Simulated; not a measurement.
## Scatterers in a linear Ru chain

Aim: how strongly do single defects scatter electrons in this chain?

Calculated with an electronic-structure code; DFT LDA, plane waves, PAW; relaxation of a chain's period, in the first sound run; inputs show where later runs differ.

## 1. The starting structure

The cell holds 1 atom: 1 Ru. Its edges and angles: a = 7.500 Å, b = 7.500 Å, c = 2.716 Å, α = 90.0°, β = 90.0°, γ = 90.0°. Vacuum lies along a and b. The structure's axis is c.

## 2. The relaxed wire

Band widths follow the bond lengths, so the chain is relaxed first. The atoms and the third cell vector are free; the box across stays fixed as vacuum. Moments are seeded so that a magnetic state can form if it lies lower. A Fermi-Dirac smearing is set since the result may be a metal. The pressure printed is a third of the stress's trace over the whole box, vacuum included; only the stress along the axis is relaxed.

Input file input.yaml:

```yaml
crystal:
  lattice:
    - [7.5, 0.0, 0.0]
    - [0.0, 7.5, 0.0]
    - [0.0, 0.0, 2.7156]
  atoms:
    - { symbol: Ru, position: [0.5, 0.5, 0.0], spin: 2.0 }
magnetization:
  spin_polarized: true
kpoints:
  mp_grid: { grid: [1, 1, 30] }
scf:
  occupations: { method: fermi_dirac, width: 0.05 }
hamiltonian:
  xc: lda
relax:
  cell: { fix: [a, b, alpha, beta, gamma] }
  max_steps: 60
```

Command:

```bash
$ dft run input.yaml --threads 4 --pin off --max-ram 8192MiB --backend cpu --events-out ev --progress --plain --runs-dir out
```

Numbers of over 12 decimals in the logs are rounded to 6 here.

Output:

```text
Engine: dft, aarch64-unknown-linux-gnu
Pseudopotentials: kind: paw
Pseudopotential: Ru, paw, valence charge 16, recommended cutoff 420 eV (normal), Ru.paw
Functional definition: SPW92
  exchange = slater_x
  correlation = pw_c
Crystal: 1 atoms, lattice volume = 152.752 Å³
Basis set: ecut = 420 eV, 3033 PW (Γ)
Bands: 13, of which v1, the nominal top of the filled ones, is band 8 counted from 1 (7 counted from 0)
Symmetry: 16 space group operations
Space group: P4/mmm (ITA 123), of the structure as read, at distance tolerance 5.3e-5 Å
Magnetic group: BNS 123.339 (UNI 999), of the structure as read, at distance tolerance 5.3e-5 Å
k-points: 16 of 30
Non-local potential: Ru, projectors of the file, l = 0: 3, l = 1: 2, l = 2: 2, l = 3: 1
PAW form: soft (Blöchl's): semilocal exchange-correlation on the pseudo side does not see the compensation charge
PAW frozen core: Ru, regenerated for the run's functional, and the local potential with it (the file was generated under x = pbe(κ = 0.804, μ = 0.219515), c = pbe(β = 0.066725))
PAW one-centre angular grid: Ru, 590 points (default); XC on 64 Gauss nodes
Initial density: superposition of atomic densities (neutral atoms: chi_scale 0, normalization atom)
Starting moments: Σ|m| = 2 μB on 1 of 1 site
Initial wavefunctions: pseudopotential atomic-orbital guess
Functional: x = slater, c = lda
iter 1 solved again at ethr=2.51e-3 eV; its pass at ethr=3.10e-3 eV (dr2=4.02e-1 eV) is discarded
SCF iter   1: F=—  HF=-5752.196491 eV  |F-HF|=—  |Δ(HF+E_count)|=         —  Δρ=1.33e-2 (↑1.02e-2 ↓1.33e-2)  dr2=4.10e-1  dr2_m=1.13e-1  M=2.146 μB ∫|m|=2.146 μB  β_m=0.30  ethr=2.51e-3  ⟨swp⟩=1.0  Hψ=2782  notcnv=0
Mixer restart at iter 1: flushing history
preconditioner: auto → LDOS  [metal: Δε(μ)=0.025 eV  Ē_g=4.819 eV  σ=0.050 eV  W_gap=0.12  n_scr=12 (ndim 8)  ℏωp=8.5 eV  f_vac=0.662  D(μ)=5.03/eV (n_scr^D=26)]
spin=Collinear: LDOS preconditioning applied to the charge; magnetization (m = ρ↑ − ρ↓) channel mixes plain (no charge-response kernel on spin).
SCF iter   2: F=—  HF=-5752.093493 eV  |F-HF|=—  |Δ(HF+E_count)|=   1.03e-1  Δρ=8.97e-3 (↑6.45e-3 ↓8.97e-3)  dr2=1.67e-1  dr2_m=5.19e-2  M=2.187 μB ∫|m|=2.187 μB  β_m=0.57  ethr=2.51e-3  ⟨swp⟩=1.5  Hψ=437  notcnv=0
SCF iter   3: F=—  HF=-5752.126745 eV  |F-HF|=—  |Δ(HF+E_count)|=         —  Δρ=1.14e-2 (↑1.14e-2 ↓9.95e-3)  dr2=2.46e-2  dr2_m=1.50e-1  M=2.845 μB ∫|m|=2.845 μB  β_m=0.57  ethr=1.04e-3  ⟨swp⟩=2.1  Hψ=725  notcnv=0
Mixer restart at iter 3: flushing history
SCF iter   4: F=—  HF=-5752.124639 eV  |F-HF|=—  |Δ(HF+E_count)|=   2.11e-3  Δρ=7.19e-3 (↑7.19e-3 ↓6.61e-3)  dr2=7.77e-3  dr2_m=6.31e-2  M=2.995 μB ∫|m|=2.995 μB  β_m=0.79  ethr=1.54e-4  ⟨swp⟩=2.8  Hψ=824  notcnv=0
SCF iter   5: F=—  HF=-5752.125377 eV  |F-HF|=—  |Δ(HF+E_count)|=   7.38e-4  Δρ=1.73e-3 (↑1.29e-3 ↓1.73e-3)  dr2=1.13e-3  dr2_m=3.00e-3  M=3.134 μB ∫|m|=3.134 μB  β_m=0.73  ethr=4.86e-5  ⟨swp⟩=2.0  Hψ=872  notcnv=0  defer=2
SCF iter   6: F=—  HF=-5752.124714 eV  |F-HF|=—  |Δ(HF+E_count)|=   6.63e-4  Δρ=3.38e-4 (↑3.01e-4 ↓3.38e-4)  dr2=5.08e-5  dr2_m=1.35e-4  M=3.123 μB ∫|m|=3.123 μB  β_m=0.86  ethr=7.03e-6  ⟨swp⟩=2.3  Hψ=693  notcnv=0  defer=2
SCF iter   7: F=—  HF=-5752.124762 eV  |F-HF|=—  |Δ(HF+E_count)|=   4.83e-5  Δρ=1.58e-4 (↑1.58e-4 ↓1.39e-4)  dr2=6.79e-6  dr2_m=2.87e-5  M=3.118 μB ∫|m|=3.118 μB  β_m=0.88  ethr=3.18e-7  ⟨swp⟩=2.6  Hψ=674  notcnv=0  defer=2
SCF iter   8: F=—  HF=-5752.124763 eV  |F-HF|=—  |Δ(HF+E_count)|=   1.17e-6  Δρ=2.60e-5 (↑1.15e-5 ↓2.60e-5)  dr2=4.59e-7  dr2_m=3.55e-7  M=3.119 μB ∫|m|=3.119 μB  β_m=0.94  ethr=4.24e-8  ⟨swp⟩=2.7  Hψ=684  notcnv=0  defer=2
SCF iter   9: F=—  HF=-5752.124764 eV  |F-HF|=—  |Δ(HF+E_count)|=   2.65e-7  Δρ=6.38e-6 (↑3.23e-6 ↓6.38e-6)  dr2=9.47e-8  dr2_m=1.53e-8  M=3.119 μB ∫|m|=3.119 μB  β_m=0.88  ethr=2.87e-9  ⟨swp⟩=2.4  Hψ=667  notcnv=0  defer=2
SCF iter  10: F=-5752.124764 eV  HF=-5752.124764 eV  |F-HF|=1.52e-8  |Δ(HF+E_count)|=   1.92e-9  Δρ=2.38e-6 (↑1.43e-6 ↓2.38e-6)  dr2=1.92e-8  dr2_m=1.92e-9  M=3.119 μB ∫|m|=3.119 μB  ethr=5.92e-10  ⟨swp⟩=2.3  Hψ=1434  notcnv=0
SCF 1 converged in 10 iterations: F = -5752.124764 eV  dr2 = 1.92e-8
  greatest PAW one-centre occupation: 1.002 electrons in one spin orbital (limit 2), on the Ru atom at site 0 (counted from 0), in its partial waves of l = 0
relax step   1: F+E_penalty+E_count = -5752.12476366 eV  Δ(F+E_penalty+E_count) = +0.000e0 eV  max|allowed force component| = 0.000e0 eV/Å  Δτ_max = 0.0000 Å  P = -2.045 GPa  Ω = 152.752 Å³  fix = [a, b, alpha, beta, gamma]  reactions: a -0.175, b -0.175 GPa  (10 SCF iters, dr2 threshold 1.00e-7 eV, accepted)
Crystal: 1 atoms, lattice volume = 145.306 Å³
Basis set: ecut = 420 eV, 2857 PW (Γ)
Initial density: handed on by an earlier stage of this run
Starting moments: Σ|m| = 2 μB on 1 of 1 site; this step starts from the density that it was given
Initial wavefunctions: those handed on with the density
iter 1 solved again at ethr=3.76e-4 eV; its pass at ethr=3.10e-3 eV (dr2=6.01e-2 eV) is discarded
SCF iter   1: F=—  HF=-5752.520138 eV  |F-HF|=—  |Δ(HF+E_count)|=         —  Δρ=1.65e-2 (↑1.65e-2 ↓1.10e-2)  dr2=6.03e-2  dr2_m=2.34e-1  M=2.332 μB ∫|m|=2.332 μB  β_m=0.30  ethr=3.76e-4  ⟨swp⟩=1.0  Hψ=3019  notcnv=0
preconditioner: auto → LDOS  [metal: Δε(μ)=0.030 eV  Ē_g=5.158 eV  σ=0.050 eV  W_gap=0.14  n_scr=20 (ndim 8)  ℏωp=8.7 eV  f_vac=0.675  D(μ)=3.83/eV (n_scr^D=20)]
spin=Collinear: LDOS preconditioning applied to the charge; magnetization (m = ρ↑ − ρ↓) channel mixes plain (no charge-response kernel on spin).
SCF iter   2: F=—  HF=-5752.487460 eV  |F-HF|=—  |Δ(HF+E_count)|=   3.27e-2  Δρ=1.19e-2 (↑1.19e-2 ↓8.65e-3)  dr2=2.31e-2  dr2_m=1.32e-1  M=2.286 μB ∫|m|=2.287 μB  β_m=0.65  ethr=3.76e-4  ⟨swp⟩=1.7  Hψ=499  notcnv=0
SCF iter   3: F=—  HF=-5752.466574 eV  |F-HF|=—  |Δ(HF+E_count)|=   2.09e-2  Δρ=2.86e-3 (↑2.86e-3 ↓2.47e-3)  dr2=1.32e-3  dr2_m=8.65e-3  M=2.029 μB ∫|m|=2.029 μB  β_m=0.82  ethr=1.45e-4  ⟨swp⟩=2.7  Hψ=819  notcnv=0
SCF iter   4: F=—  HF=-5752.472066 eV  |F-HF|=—  |Δ(HF+E_count)|=   5.49e-3  Δρ=1.38e-3 (↑1.32e-3 ↓1.38e-3)  dr2=2.61e-4  dr2_m=2.25e-3  M=1.852 μB ∫|m|=1.853 μB  β_m=0.91  ethr=8.24e-6  ⟨swp⟩=2.0  Hψ=762  notcnv=0
SCF iter   5: F=—  HF=-5752.473291 eV  |F-HF|=—  |Δ(HF+E_count)|=   1.22e-3  Δρ=5.24e-4 (↑3.95e-4 ↓5.24e-4)  dr2=9.28e-5  dr2_m=2.41e-4  M=1.692 μB ∫|m|=1.693 μB  β_m=0.92  ethr=1.63e-6  ⟨swp⟩=2.9  Hψ=862  notcnv=0
[...]
relax step   4: F+E_penalty+E_count = -5753.28857226 eV  Δ(F+E_penalty+E_count) = -3.773e-1 eV  max|allowed force component| = 0.000e0 eV/Å  Δτ_max = 0.0000 Å  P = -2.454 GPa  Ω = 130.468 Å³  energy of the carried Pulay correction = +3.073e-4 eV  fix = [a, b, alpha, beta, gamma]  reactions: a -0.186, b -0.186 GPa  (8 SCF iters, dr2 threshold 1.00e-7 eV, accepted)
[...]
relax step   5: F+E_penalty+E_count = -5753.52346895 eV  Δ(F+E_penalty+E_count) = -2.349e-1 eV  max|allowed force component| = 0.000e0 eV/Å  Δτ_max = 0.0000 Å  P = -1.121 GPa  Ω = 123.021 Å³  energy of the carried Pulay correction = +4.181e-4 eV  fix = [a, b, alpha, beta, gamma]  reactions: a -0.188, b -0.188 GPa  (18 SCF iters, dr2 threshold 1.00e-7 eV, accepted)
[...]
relax step   6: F+E_penalty+E_count = -5753.53589030 eV  Δ(F+E_penalty+E_count) = -1.242e-2 eV  max|allowed force component| = 0.000e0 eV/Å  Δτ_max = 0.0000 Å  P = +0.707 GPa  Ω = 118.442 Å³  energy of the carried Pulay correction = +4.886e-4 eV  fix = [a, b, alpha, beta, gamma]  reactions: a -0.191, b -0.191 GPa  (10 SCF iters, dr2 threshold 1.00e-7 eV, accepted)
[...]
relax step   7: F+E_penalty+E_count = -5753.54973828 eV  Δ(F+E_penalty+E_count) = -1.385e-2 eV  max|allowed force component| = 0.000e0 eV/Å  Δτ_max = 0.0000 Å  P = -0.221 GPa  Ω = 120.529 Å³  energy of the carried Pulay correction = +4.563e-4 eV  fix = [a, b, alpha, beta, gamma]  reactions: a -0.190, b -0.190 GPa  (11 SCF iters, dr2 threshold 1.00e-7 eV, accepted)
[...]
relax step   8: F+E_penalty+E_count = -5753.54994792 eV  Δ(F+E_penalty+E_count) = -2.096e-4 eV  max|allowed force component| = 0.000e0 eV/Å  Δτ_max = 0.0000 Å  P = -0.123 GPa  Ω = 120.289 Å³  energy of the carried Pulay correction = +4.600e-4 eV  fix = [a, b, alpha, beta, gamma]  reactions: a -0.190, b -0.190 GPa  (6 SCF iters, dr2 threshold 1.00e-7 eV, accepted)
Initial wavefunctions: pseudopotential atomic-orbital guess (no wavefunctions were taken with the density)
iter 1 solved again at ethr=1.46e-7 eV; its pass at ethr=3.10e-3 eV (dr2=2.33e-5 eV) is discarded
SCF iter   1: F=—  HF=-5753.549251 eV  |F-HF|=—  |Δ(HF+E_count)|=         —  Δρ=8.31e-5 (↑8.31e-5 ↓8.31e-5)  dr2=5.88e-6  dr2_m=5.24e-12  M=0.000 μB ∫|m|=0.000 μB  β_m=0.65  ethr=1.46e-7  ⟨swp⟩=3.7  Hψ=3690  notcnv=0
preconditioner: auto → Resta (q_TF=auto, 1.949 Å⁻¹)  ε∞=2.9  [insulator: Δε(μ)=0.153 eV  Ē_g=6.940 eV  σ=0.050 eV  W_gap=0.64  n_scr=20 (ndim 8)  ℏωp=9.6 eV  f_vac=0.680  D(μ)=2.05/eV (n_scr^D=12)  ε∞_Penn≈2.9  vacuum switching on, ρ_ref=3.5e-3 e/Å³]
spin=Collinear: Resta preconditioning applied to the charge; magnetization (m = ρ↑ − ρ↓) channel mixes plain (no charge-response kernel on spin).
SCF iter   2: F=—  HF=-5753.549251 eV  |F-HF|=—  |Δ(HF+E_count)|=   4.62e-7  Δρ=2.89e-5 (↑2.89e-5 ↓2.88e-5)  dr2=1.32e-6  dr2_m=5.72e-12  M=0.000 μB ∫|m|=0.000 μB  β_m=0.46  ethr=3.68e-8  ⟨swp⟩=3.0  Hψ=715  notcnv=0
SCF iter   3: F=—  HF=-5753.549251 eV  |F-HF|=—  |Δ(HF+E_count)|=   7.06e-7  Δρ=1.86e-5 (↑1.86e-5 ↓1.86e-5)  dr2=2.49e-7  dr2_m=3.78e-12  M=0.000 μB ∫|m|=0.000 μB  β_m=0.68  ethr=8.28e-9  ⟨swp⟩=2.2  Hψ=555  notcnv=0
SCF iter   4: F=—  HF=-5753.549252 eV  |F-HF|=—  |Δ(HF+E_count)|=   1.08e-6  Δρ=3.16e-6 (↑3.16e-6 ↓3.10e-6)  dr2=6.32e-8  dr2_m=1.54e-12  M=0.000 μB ∫|m|=0.000 μB  β_m=0.84  ethr=1.56e-9  ⟨swp⟩=2.1  Hψ=556  notcnv=0
SCF iter   5: F=—  HF=-5753.549253 eV  |F-HF|=—  |Δ(HF+E_count)|=   2.28e-7  Δρ=7.35e-7 (↑7.35e-7 ↓7.18e-7)  dr2=5.26e-9  dr2_m=1.34e-13  M=0.000 μB ∫|m|=0.000 μB  β_m=0.92  ethr=3.95e-10  ⟨swp⟩=2.5  Hψ=649  notcnv=0
SCF iter   6: F=—  HF=-5753.549253 eV  |F-HF|=—  |Δ(HF+E_count)|=   8.03e-9  Δρ=2.30e-7 (↑2.18e-7 ↓2.30e-7)  dr2=2.82e-10  dr2_m=6.72e-14  M=0.000 μB ∫|m|=0.000 μB  β_m=0.96  ethr=3.29e-11  ⟨swp⟩=2.7  Hψ=689  notcnv=0
SCF iter   7: F=—  HF=-5753.549253 eV  |F-HF|=—  |Δ(HF+E_count)|=  8.23e-10  Δρ=3.72e-8 (↑3.54e-8 ↓3.72e-8)  dr2=5.32e-12  dr2_m=2.00e-15  M=0.000 μB ∫|m|=0.000 μB  β_m=0.98  ethr=1.76e-12  ⟨swp⟩=2.6  Hψ=702  notcnv=0
SCF iter   8: F=-5753.549253 eV  HF=-5753.549253 eV  |F-HF|=0.00e0  |Δ(HF+E_count)|=  4.09e-11  Δρ=7.24e-9 (↑6.28e-9 ↓7.24e-9)  dr2=2.70e-13  dr2_m=3.80e-16  M=0.000 μB ∫|m|=0.000 μB  ethr=1.00e-12  ⟨swp⟩=4.4  Hψ=1652  notcnv=0
the starting moments were not kept: the SCF closed with an absolute magnetisation of 1.0e-7 μB, where they sum to 2 μB in size (1 site). That is at most 0.1 of that sum. Measured as dr2_m measures the in/out step, that magnetisation stands 6.0e-15 eV from none, at or under the dr2_threshold of 1.0e-11 eV: it is no larger than a step whose dr2_m would equal this threshold.
SCF 9 converged in 8 iterations: F = -5753.549253 eV  dr2 = 2.70e-13
relax step   9: F+E_penalty+E_count = -5753.54925254 eV  Δ(F+E_penalty+E_count) = +6.954e-4 eV  max|allowed force component| = 0.000e0 eV/Å  Δτ_max = 0.0000 Å  P = -0.122 GPa  Ω = 120.289 Å³  fix = [a, b, alpha, beta, gamma]  reactions: a -0.189, b -0.189 GPa  stress off target by 1.04e-2 GPa on what of the cell is left free  SCF on the basis re-selected at this cell (its energy is not comparable with the rows above)  (8 SCF iters)
basis re-selected at this cell: Δ(F+E_penalty+E_count) = +6.954e-4 eV, ΔP = +0.001 GPa vs the last step (what re-selecting the basis moved, of the pressure what is left beyond the Pulay correction that the steps carried, after the strain that the cell walked since its last selection, with what the two solves' SCF thresholds leave and, on support functions, any second-order correction that the steps lacked; it is no measure of the basis error at this ecutwfc). The dense FFT grid was sized anew with the basis: this SCF ran on 54×54×15 points, the steps before it on 54×54×20, so part of this shift can come from that change (see relax.cell in the input reference). [rest of the remark cut]
SCF converged after 8 iterations
Magnetization: 0.0000 μB (8.0000 up, 8.0000 down)
Absolute magnetization: 0.0000 μB (∫|ρ↑−ρ↓|, with the PAW one-centre terms)
Spin contamination: 0.0000 ħ² per cell (⟨S²⟩ above its minimum at these occupations)
Per-site moments (μB) at R_I (Å): [(7.120743978876006e-8, 0.882120)]
Free energy (F): -5753.549253 eV
Harris-Foulkes:  -5753.549253 eV  (|F-HF|=0.00e0)
Internal energy: -5753.531217 eV  (E = F + TS)
E sigma→0 (E₀):  -5753.540235 eV
Entropy (-TS):   -0.018036 eV (-18.036 meV/atom)
Fermi energy:    -2.192628 eV
--- Per-component energies (eV) ---
  E_band       = -450.676452
  E_kinetic    = 516.136835
  E_local      = -4739.995145  (includes V_loc(G=0)·N_el)
  E_nonlocal   = 354.408694
  E_hartree    = 1940.383135
  E_xc         = -185.184181
  E_vxc        = -233.221743  (∫ρ·V_xc dr)
  E_paw        = -3343.955164  (= ΣΔE_a)
  E_vpaw       = -228.771104  (= ΣTr[D̂ρ^β])
  E_aug_tail   = -0.000228  (compensation charges beyond the density's cutoff)
  E_ewald      = -295.896848
  E_core_change = 0.571685  (= ΣΔE_core)
  E_smearing   = -0.018036  (= −TS)
  E_closure    = 0.000000  (closes the sum)
  Σ components = -5753.549253   (vs F -5753.549253, Δ=0.00e0)
--- Forces (eV/Å), atoms counted from 1 ---
  atom   1  Ru    -0.00000000     0.00000000     0.00000000
  max |Σ_I F_I| component: 2.52e-29 eV/Å
--- Stress (GPa, compression-positive) ---
       -0.188735       0.000000       0.000000
        0.000000      -0.188735      -0.000000
        0.000000      -0.000000       0.010440
  P = ⅓ Tr σ = -0.1223 GPa (-1.223 kbar)
--- Relaxed structure (8 steps of the walk, 8 accepted, 1 SCFs on fresh bases) ---
  F+E_penalty+E_count = -5753.54925254 eV   max|allowed force component| = 0.000e0 eV/Å   (the final SCF, on the basis selected at the relaxed cell)
  cell:  # Å, volume = 120.2891 Å³
    - [7.5, 0, 0]
    - [0, 7.5, 0]
    - [0, 0, 2.138473]
  atoms:
    - { symbol: Ru, position: [0.5, 0.5, 0] }
```

It took 8.9 s on 4 threads of Arm Neoverse V2, shared host; peak memory 0.38 GiB.

The steps of the relaxation:

```tsv
step	energy less that of the first step (eV)	largest force component (eV/Å)	pressure (GPa)	volume (Å³)
1	0.0000	0.0000	-2.05	152.75
2	-0.3487	0.0000	-3.27	145.31
3	-0.7865	0.0000	-3.15	137.86
4	-1.1638	0.0000	-2.45	130.47
5	-1.3987	0.0000	-1.12	123.02
6	-1.4111	0.0000	0.71	118.44
7	-1.4250	0.0000	-0.22	120.53
8	-1.4252	0.0000	-0.12	120.29
9*	-1.4245	0.0000	-0.12	120.29
```

Relaxation steps marked * repeat the geometry before them on a plane-wave basis chosen anew for their cell, so energy and pressure can jump there.

```tsv
cell as run	before	after	change
c (Å)	2.716	2.138	-21.3 %
```

Final coordinates:

```xyz
1
Lattice="7.5000 0.0000 0.0000 0.0000 7.5000 0.0000 0.0000 0.0000 2.1385" Properties=species:S:1:pos:R:3
Ru    3.7500    3.7500    0.0000
```

Numbers from this step:

| Item | Value |
| --- | --- |
| energy at zero smearing | -5753.5402 eV |
| cell length along the wire | 2.138 Å |

The cell's length comes to 2.138 Å with no moment. That is -21 % against the start, more than a small adjustment.

The cell shrank by 21.3 % in its periodic edges.

(Continued in part 2 of 4.)

[Logs are printed without paths, hosts, clocks, repeated set-up lines and the standing remarks that a program may print on its own settings, such as how far it seeks lower states.]

[Hosts, paths, dates, database ids (printed as entryN), source tags and the programs' standing remarks are cut or masked in the printed files.]
